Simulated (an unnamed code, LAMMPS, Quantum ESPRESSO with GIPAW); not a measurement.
# Reading the 29Si spectrum of a model silicate glass

The model is a silicate glass of 33 atoms, Si8Li6O19, relaxed by DFT. Its 29Si parameters were calculated by GIPAW (PBE, shifts against TMS).

Simulated spectrum: 29Si MAS at 30 kHz, 7.05 T (59.7 MHz), lines broadened by 4 ppm; rigid lattice, with dipolar and J couplings left out.

δ (ppm), intensity and a bar:
```
    -70.1       0.00 
    -71.7       0.00 
    -73.3       0.00 
    -74.8       0.01 
    -76.4       0.01 
    -78.0       0.01 
    -79.6       0.01 
    -81.1       0.02 
    -82.7       0.03 #
    -84.3       0.11 ###
    -85.9       0.26 ########
    -87.4       0.34 ##########
    -89.0       0.33 ##########
    -90.6       0.62 ###################
    -92.2       0.98 #############################
    -92.6       1.00 ##############################
    -93.7       0.88 ###########################
    -95.3       0.72 #####################
    -96.9       0.71 #####################
    -98.5       0.58 #################
   -100.0       0.27 ########
   -101.6       0.09 ###
   -103.2       0.04 #
   -104.8       0.06 ##
   -106.3       0.17 #####
   -107.9       0.30 #########
   -108.3       0.30 #########
   -109.5       0.23 #######
   -111.1       0.09 ###
   -112.7       0.02 #
   -114.2       0.01 
   -115.8       0.01 
   -117.4       0.00 
   -119.0       0.00 
   -120.5       0.00 
   -122.1       0.00 
   -123.7       0.00 
   -125.1       0.00
```

Well-separated maxima, weaker and overlapping ones left out (ppm: height): -92.6: 1.00, -108.3: 0.30.

| line | δ_iso (ppm) | span on the shift scale (ppm) |
| --- | --- | --- |
| 1 | -87.0 | 104.4 |
| 2 | -91.9 | 69.3 |
| 3 | -92.1 | 78.7 |
| 4 | -92.7 | 88.5 |
| 5 | -94.9 | 106.6 |
| 6 | -97.2 | 32.4 |
| 7 | -98.2 | 33.3 |
| 8 | -108.3 | 43.8 |

Which structural unit stands behind each line?

In the model: Q2: line 1; Q3: lines 2, 3, 4, 5; Q4: lines 6, 7, 8. Some classes lie closer than the error of the calculation, or overlap, so these parameters alone don't settle every line.

| atom | surroundings | further | mean bond (Å) | bridge angle (°) | δ_iso (ppm) |
| --- | --- | --- | --- | --- | --- |
| Si1 | Q2 | next 2 Si | 1.644 | 145 | -87.0 |
| Si8 | Q3 | next 3 Si | 1.642 | 137 | -91.9 |
| Si3 | Q3 | next 3 Si | 1.643 | 140 | -92.1 |
| Si6 | Q3 | next 3 Si | 1.647 | 139 | -92.7 |
| Si5 | Q3 | next 3 Si | 1.637 | 144 | -94.9 |
| Si2 | Q4 | next 4 Si | 1.642 | 135 | -97.2 |
| Si4 | Q4 | next 4 Si | 1.635 | 136 | -98.2 |
| Si7 | Q4 | next 4 Si | 1.629 | 147 | -108.3 |

The mean 29Si shift falls with the number of bridging anions, by 6 to 8 ppm per bridge from Q2 to Q4, the order on which Qn assignments rest, though with so few atoms angles weigh in as well. The shares of structural units belong to this one small cell, cooled at 100 K/ps, and are not those of a real glass. The k mesh (2×2×2, shifted) is coarse and was not converged for this cell. The reference line of 29Si has a scatter of 1.4 ppm.

Wall times in the study that this comes from, which may hold more runs than are used here (PBE, Li6Si8O19, 33 atoms, k-mesh 2×2×2, cutoff 50 Ry), all on 4 MPI ranks of Intel Xeon Platinum 8375C at 2.90GHz (Ice Lake), shared host:

| program | run | wall time |
| --- | --- | --- |
| Quantum ESPRESSO's pw.x | SCF | 3.3 min |
| Quantum ESPRESSO's gipaw.x | NMR shieldings | 30 min |

Each time is that of one step. Some steps read the files of earlier runs, which need not all be listed here.

[Logs are printed without paths, hosts, clocks, repeated set-up lines and the standing remarks that a program may print on its own settings, such as how far it seeks lower states.]

[Hosts, paths, dates, database ids (printed as entryN), source tags and the programs' standing remarks are cut or masked in the printed files.]

[Where a shifted k mesh is named, it is that of the shielding runs; field gradients and relaxations by the unnamed code can have run on the unshifted mesh.]

[This study's Quantum ESPRESSO runs used a patched development version (8.0dev).]
